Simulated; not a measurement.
# MoSSe/MoSSe/MoSSe (multilayer of trigonal-prismatic sheets): band gap by G0W0 on PBE

How far does one-shot GW move the PBE gap of MoSSe/MoSSe/MoSSe (multilayer of trigonal-prismatic sheets)?

Program: an electronic-structure code. Level of theory: PBE, then G0W0 on it, plane waves, PAW. Results are calculated unless marked as measured.

**1. The structure**

The cell holds 9 atoms: 3 Mo, 3 S and 3 Se. Cell: a = 3.213 Å, b = 3.213 Å, c = 54.500 Å, α = 90.0°, β = 90.0°, γ = 120.0°. Regions: layer 1 (MoSSe), 3 atoms (1 Mo, 1 S and 1 Se); layer 2 (MoSSe), 3 atoms (1 Mo, 1 S and 1 Se); layer 3 (MoSSe), 3 atoms (1 Mo, 1 S and 1 Se). Vacuum lies along c.

The structure was relaxed with PBE-D3(BJ). The runs that relaxed it are not among those shown. The Coulomb interaction is cut off across the vacuum.

**2. Bands along the symmetry lines**

The cheap functional maps the bands first; the places of the edges decide which points the dearer methods must see.

This step: DFT, PBE, plane waves, PAW; PAW set soft_1.

Contents of input.yaml:

```yaml
crystal:
  lattice:
    - [3.2134993904, 0.0, 0.0]
    - [-1.6067496952, 2.7829721071, 0.0]
    - [0.0, 0.0, 54.5]
  atoms:
    - { symbol: Mo, position: [0.3333333333, 0.6666666667, 0.3876923485] }
    - { symbol: S, position: [0.6666666667, 0.3333333333, 0.4158205254] }
    - { symbol: Se, position: [0.6666666667, 0.3333333333, 0.3563250647] }
    - { symbol: Mo, position: [0.6666666667, 0.3333333333, 0.5017292267] }
    - { symbol: S, position: [0.3333333333, 0.6666666667, 0.529844527] }
    - { symbol: Se, position: [0.3333333333, 0.6666666667, 0.4703934954] }
    - { symbol: Mo, position: [0.3333333333, 0.6666666667, 0.6155233242] }
    - { symbol: S, position: [0.6666666667, 0.3333333333, 0.6436749353] }
    - { symbol: Se, position: [0.6666666667, 0.3333333333, 0.5841645917] }
  periodic: [true, true, false]
kpoints:
  mp_grid: { grid: [9, 9, 1] }
  band_path:
    path:
      - [0, 0, 0]
      - [0.5, 0, 0]
      - [0.3333333333333, 0.3333333333333, 0]
      - [0, 0, 0]
    npoints: 10
hamiltonian:
  xc: pbe
  pseudopotentials: { kind: paw, paw: { folder: soft_1 } }
scf:
  occupations: { method: fermi_dirac, width: 0.02 }
  n_extra_bands: 7
output:
  eigenvalues: true
  write_density: true
  write_potential: true
  elf: true
  volumetric_format: npy
```

The run is started by

```bash
$ dft run input.yaml --threads 2 --pin off --max-ram 73728MiB --backend cuda --events-out ev --progress --plain --runs-dir out --devices 1 --max-vram 13GiB
```

Numbers of over 12 decimals in the logs are rounded to 6 here.

Output:

```text
scf.n_extra_bands = 7 over 54 filled bands (N_el = 108.0): the run solves 61 bands
GPUs: using 1 of 1 available (devices: 1).
Engine: dft, x86_64-unknown-linux-gnu
Pseudopotentials: kind: paw
Pseudopotential: Mo, paw, valence charge 14, recommended cutoff 420 eV (normal), soft_1/Mo.paw
Pseudopotential: S, paw, valence charge 6, recommended cutoff 420 eV (normal), soft_1/S.paw
Pseudopotential: Se, paw, valence charge 16, recommended cutoff 420 eV (normal), soft_1/Se.paw
Functional definition: PBE
  parameter kappa = 0.804
  parameter beta = 0.066725
  exchange = pbe_x(kappa = kappa, mu = beta*pi^2/3)
  correlation = pbe_c(beta = beta)
device memory: the entry about to start is reckoned to put 4.6 GiB on a device that reports 41.4 GiB free (of which the cap on the GPU budget leaves the run 13.0 GiB)
GPU FFT provider: cuFFT
GPU libraries: cuBLAS 13.8.2, cuFFT 12.4.0, cuSOLVER 12.3.4
Crystal: 9 atoms, lattice volume = 487.398 Å³
Basis set: ecut = 420 eV, 9663 PW (Γ)
Bands: 61, of which v1, the nominal top of the filled ones, is band 54 counted from 1 (53 counted from 0)
Symmetry: 6 space group operations
Space group: P3m1 (ITA 156), of the structure as read, at distance tolerance 7.9e-5 Å
k-points: 12 of 81 (time reversal used)
Non-local potential: Mo, projectors of the file, l = 0: 3, l = 1: 2, l = 2: 2, l = 3: 1
Non-local potential: S, projectors of the file, l = 0: 2, l = 1: 2, l = 2: 1
Non-local potential: Se, projectors of the file, l = 0: 2, l = 1: 2, l = 2: 3, l = 3: 1
PAW form: soft (Blöchl's): semilocal exchange-correlation on the pseudo side does not see the compensation charge
PAW one-centre angular grid: Mo, 590 points (default); XC on 64 Gauss nodes
PAW one-centre angular grid: S, 110 points (default); XC on 64 Gauss nodes
PAW one-centre angular grid: Se, 590 points (default); XC on 64 Gauss nodes
Initial density: superposition of atomic densities (neutral atoms: chi_scale 0, normalization atom)
Initial wavefunctions: pseudopotential atomic-orbital guess
GPU buffer pool allocated for 216000 grid points (all kernels)
GPU transforms: local potential and band sums: pruned to the plane-wave sphere, on 24×24×375
Functional: x = pbe(κ = 0.804, μ = 0.219515), c = pbe(β = 0.066725)
SCF iter   1: F=—  HF=-33992.076850 eV  |F-HF|=—  |Δ(HF+E_count)|=         —  Δρ=4.63e-2  dr2=1.63e1  ethr=3.10e-3  ⟨swp⟩=11.8  Hψ=4250  notcnv=0
preconditioner: auto → Resta (q_TF=auto, 2.122 Å⁻¹)  ε∞=3.3  [insulator: Δε(μ)=1.010 eV  Ē_g=8.197 eV  σ=0.020 eV  W_gap=1.00  n_scr=36 (ndim 8)  ℏωp=12.4 eV  f_vac=0.646  D(μ)=0.00/eV (n_scr^D=0)  ε∞_Penn≈3.3  vacuum switching on, ρ_ref=4.9e-3 e/Å³]
SCF iter   2: F=—  HF=-33989.954328 eV  |F-HF|=—  |Δ(HF+E_count)|=    2.12e0  Δρ=2.83e-2  dr2=3.97e1  ethr=3.10e-3  ⟨swp⟩=4.6  Hψ=2029  notcnv=0  defer=29  recentre
preconditioner: auto → LDOS  [insulator: Δε(μ)=0.058 eV  Ē_g=6.952 eV  σ=0.020 eV  W_gap=0.51  n_scr=36 (ndim 8)  ℏωp=12.4 eV  f_vac=0.647  D(μ)=7.79/eV (n_scr^D=28)  ε∞_Penn≈4.2  β→1.0]
SCF iter   3: F=—  HF=-33989.011734 eV  |F-HF|=—  |Δ(HF+E_count)|=   9.43e-1  Δρ=2.04e-2  dr2=3.19e0  ethr=3.10e-3  ⟨swp⟩=4.8  Hψ=1819  notcnv=0  defer=17
SCF iter   4: F=—  HF=-33988.544376 eV  |F-HF|=—  |Δ(HF+E_count)|=   4.67e-1  Δρ=4.42e-3  dr2=9.26e-1  ethr=2.96e-3  ⟨swp⟩=4.0  Hψ=1336  notcnv=0  defer=21
SCF iter   5: F=—  HF=-33988.602209 eV  |F-HF|=—  |Δ(HF+E_count)|=   5.78e-2  Δρ=5.06e-3  dr2=1.73e0  ethr=8.58e-4  ⟨swp⟩=5.4  Hψ=1665  notcnv=0  defer=22
SCF iter   6: F=—  HF=-33988.457482 eV  |F-HF|=—  |Δ(HF+E_count)|=   1.45e-1  Δρ=1.65e-3  dr2=9.53e-2  ethr=8.58e-4  ⟨swp⟩=4.2  Hψ=1198  notcnv=0  defer=21
SCF iter   7: F=—  HF=-33988.455381 eV  |F-HF|=—  |Δ(HF+E_count)|=   2.10e-3  Δρ=7.39e-4  dr2=2.44e-2  ethr=8.82e-5  ⟨swp⟩=3.9  Hψ=1296  notcnv=0  defer=19
SCF iter   8: F=—  HF=-33988.455365 eV  |F-HF|=—  |Δ(HF+E_count)|=   1.53e-5  Δρ=3.43e-4  dr2=9.65e-3  ethr=2.26e-5  ⟨swp⟩=3.2  Hψ=1117  notcnv=0  defer=19
SCF iter   9: F=—  HF=-33988.455259 eV  |F-HF|=—  |Δ(HF+E_count)|=   1.07e-4  Δρ=2.37e-4  dr2=7.81e-3  ethr=8.94e-6  ⟨swp⟩=1.7  Hψ=842  notcnv=0  defer=19
SCF iter  10: F=—  HF=-33988.454594 eV  |F-HF|=—  |Δ(HF+E_count)|=   6.65e-4  Δρ=2.17e-4  dr2=2.52e-3  ethr=7.23e-6  ⟨swp⟩=4.1  Hψ=1010  notcnv=0  defer=19
SCF iter  11: F=—  HF=-33988.454038 eV  |F-HF|=—  |Δ(HF+E_count)|=   5.56e-4  Δρ=2.05e-4  dr2=1.05e-3  ethr=2.33e-6  ⟨swp⟩=3.7  Hψ=1173  notcnv=0  defer=17
SCF iter  12: F=—  HF=-33988.454010 eV  |F-HF|=—  |Δ(HF+E_count)|=   2.77e-5  Δρ=1.02e-4  dr2=1.13e-4  ethr=9.71e-7  ⟨swp⟩=2.8  Hψ=1127  notcnv=0  defer=17
SCF iter  13: F=—  HF=-33988.454000 eV  |F-HF|=—  |Δ(HF+E_count)|=   1.04e-5  Δρ=4.46e-5  dr2=3.30e-5  ethr=1.04e-7  ⟨swp⟩=3.2  Hψ=1272  notcnv=0  defer=17
SCF iter  14: F=—  HF=-33988.454187 eV  |F-HF|=—  |Δ(HF+E_count)|=   1.87e-4  Δρ=2.40e-5  dr2=6.26e-6  ethr=3.06e-8  ⟨swp⟩=3.0  Hψ=1163  notcnv=0  defer=17
SCF iter  15: F=—  HF=-33988.454188 eV  |F-HF|=—  |Δ(HF+E_count)|=   9.52e-7  Δρ=1.18e-5  dr2=1.50e-6  ethr=5.80e-9  ⟨swp⟩=3.2  Hψ=1339  notcnv=0  defer=17
SCF iter  16: F=—  HF=-33988.454188 eV  |F-HF|=—  |Δ(HF+E_count)|=   2.78e-8  Δρ=4.39e-6  dr2=1.37e-7  ethr=1.39e-9  ⟨swp⟩=3.2  Hψ=1159  notcnv=0  defer=17
SCF iter  17: F=-33988.454188 eV  HF=-33988.454188 eV  |F-HF|=2.76e-9  |Δ(HF+E_count)|=   5.95e-8  Δρ=1.82e-6  dr2=3.71e-8  ethr=9.26e-11  ⟨swp⟩=17.0  Hψ=2926  notcnv=0
SCF 1 converged in 17 iterations: F = -33988.454188 eV  dr2 = 3.71e-8
  greatest PAW one-centre occupation: 1.000 electrons in one spin orbital (limit 2), on the Se atom at site 5 (counted from 0), in its partial waves of l = 2
device memory: the entry about to start is reckoned to put 3.2 GiB on a device that reports 40.9 GiB free (of which the cap on the GPU budget leaves the run 12.9 GiB)
NSCF: frozen V_eff on 31 k-points
WARN: The output density's exchange-correlation potential varies sharply where the density is thin. Do not read a vacuum level from v_tot or v_xc, or from such a field of the output density. On a cell that repeats whose density bears no net charge and no dipole along the vacuum's axis use v_es (v_loc + v_h of the components); under efield.dipole_correction with no amplitude use v_es + v_field, which holds any externa [...]
SCF converged after 17 iterations
Free energy (F): -33988.454188 eV
Harris-Foulkes:  -33988.454188 eV  (|F-HF|=2.76e-9)
Internal energy: -33988.454159 eV  (E = F + TS)
E sigma→0 (E₀):  -33988.454174 eV
Entropy (-TS):   -0.000029 eV (-0.003 meV/atom)
Fermi energy:    -4.705204 eV
--- Per-component energies (eV) ---
  E_band       = -3291.939140
  E_kinetic    = 1920.097389
  E_local      = -908958.234300  (includes V_loc(G=0)·N_el)
  E_nonlocal   = -514.734860
  E_hartree    = 453257.072352
  E_xc         = -1053.424642
  E_vxc        = -1182.220148  (∫ρ·V_xc dr)
  E_paw        = -17850.558190  (= ΣΔE_a)
  E_vpaw       = -1070.926332  (= ΣTr[D̂ρ^β])
  E_aug_tail   = -0.000961  (compensation charges beyond the density's cutoff)
  E_ewald      = 439211.329053
  E_smearing   = -0.000029  (= −TS)
  E_closure    = 0.000000  (closes the sum)
  Σ components = -33988.454188   (vs F -33988.454188, Δ=0.00e0)
--- Band table (eV; the first three rows and the last of 12) ---
  k-point 0: bands = [... 50 lower, -6.1245, -5.8159, -5.3688, -4.8158, -3.3918, -3.3918, -3.0334, -3.0334, ... 3 higher]
  k-point 1: bands = [... 50 lower, -6.2560, -5.8791, -5.4349, -5.0409, -3.7102, -3.5093, -3.3658, -3.0296, ... 3 higher]
  k-point 2: bands = [... 50 lower, -6.4572, -6.3764, -6.0368, -5.5391, -4.2983, -3.7846, -3.6971, -3.2417, ... 3 higher]
  k-point 11: bands = [... 50 lower, -7.1185, -6.2670, -5.6507, -4.9961, -4.5741, -3.9477, -3.5958, -3.3003, ... 3 higher]
```

Wall time 8.8 s (1 × NVIDIA H100 80GB HBM3 (shared by 6 runs) with 2 threads of AMD EPYC 7R13 (Zen 3), shared host); peak memory 1.2 GiB; 11 s of CPU time.

This step gave:

| Quantity | Value |
| --- | --- |
| filled bands | 54 |
| gap | 0.2311 eV |
| valence top at | Γ |
| conduction bottom at | k = (0.167, 0.167, 0.000) |
| least direct gap | 0.4220 eV |
| cell height | 54.5 Å |
| thickness between outer atoms | 15.66 Å |
| ionisation potential (top face) | 5.833 eV |
| electron affinity (top face) | 5.602 eV |

The gap is indirect, with the least direct gap 0.19 eV higher.

Electronic bands along the path, in eV, zero at the top of the highest nominally filled band:

```csv
point,band 51,band 52,band 53,band 54,band 55,band 56,band 57,band 58
Γ,-1.31,-1.00,-0.55,0.00,1.42,1.42,1.78,1.78
halfway,-1.68,-1.55,-1.39,-0.86,0.49,0.93,1.13,1.56
M,-1.52,-1.49,-0.85,-0.82,0.75,1.14,1.38,1.79
halfway,-2.09,-1.68,-1.06,-0.41,0.63,1.23,1.45,1.73
K,-2.30,-1.45,-0.83,-0.18,0.24,0.87,1.22,1.52
halfway,-1.93,-1.42,-1.34,-0.77,0.23,0.81,0.93,1.31
Γ,-1.31,-1.00,-0.55,0.00,1.42,1.42,1.78,1.78
```

ELF in the ca plane at fractional y = 0.333, with atoms of S and Se and Mo within 0.2 Å of it. It is the smooth field of the valence electrons, not physical close to the nuclei.

Ten even steps from '0' (0.00) to '9' (0.92), each cell a mean:
```
00000000013688877752126888971024554245423553
00000000125899744763247635994001222477752221
00000000136899622663247302996000122575663110
00000000025899855763247746994001232477752221
00000000012578877752225888861024564335424554
00000000000123455422322454310257776422246777
00000000000000122212421121000378777533357888
00000000000134556422222465410257776422246777
```
Columns run along c (16.0 Å, from fractional 0.25 to 0.55 of the cell), rows up along a (3.2 Å). Atoms in or near the plane, at fractional coordinates: S at (0.42, 0.67), Se at (0.36, 0.67), Mo at (0.50, 0.67).

Electrostatic potential energy in the ca plane at fractional y = 0.333, with atoms of S and Se and Mo within 0.2 Å of it. With pseudopotentials it is smooth inside the atoms' cores, unlike the true potential.

Ten even steps from '0' (-51 eV) to '9' (-1 eV), each cell a mean:
```
99999999999999999975567888875478999999885224
99999999999999999757866898730027999999861000
99999999999999999769975899711216999999850000
99999999999999999857756888841127999999861000
99999999999999999976568888876579999998885335
99999999999999999998888766788999999877888888
99999999999999999999998655789999999876789999
99999999999999999998888766788999999987888888
```
Columns run along c (16.0 Å, from fractional 0.23 to 0.52 of the cell; values clipped at the 3rd and 97th percentile), rows up along a (3.2 Å). Atoms in or near the plane, at fractional coordinates: S at (0.42, 0.67), Se at (0.36, 0.67), Mo at (0.50, 0.67).

(Continued in part 2 of 2.)

[Paths, hosts, dates, memory and timing lines, banners, echoed tables and standing remarks are left out of the program output.]

[Logs are printed without paths, hosts, clocks, repeated set-up lines and the standing remarks that a program may print on its own settings, such as how far it seeks lower states.]

[Runs of the session that timed out or met a known fault of the program may be left out.]

[Cells called generated may have been cut or substituted from an entry of the Crystallography Open Database or the Materials Project.]

[Hosts, paths, dates, database ids (printed as entryN), source tags and the programs' standing remarks are cut or masked in the printed files.]
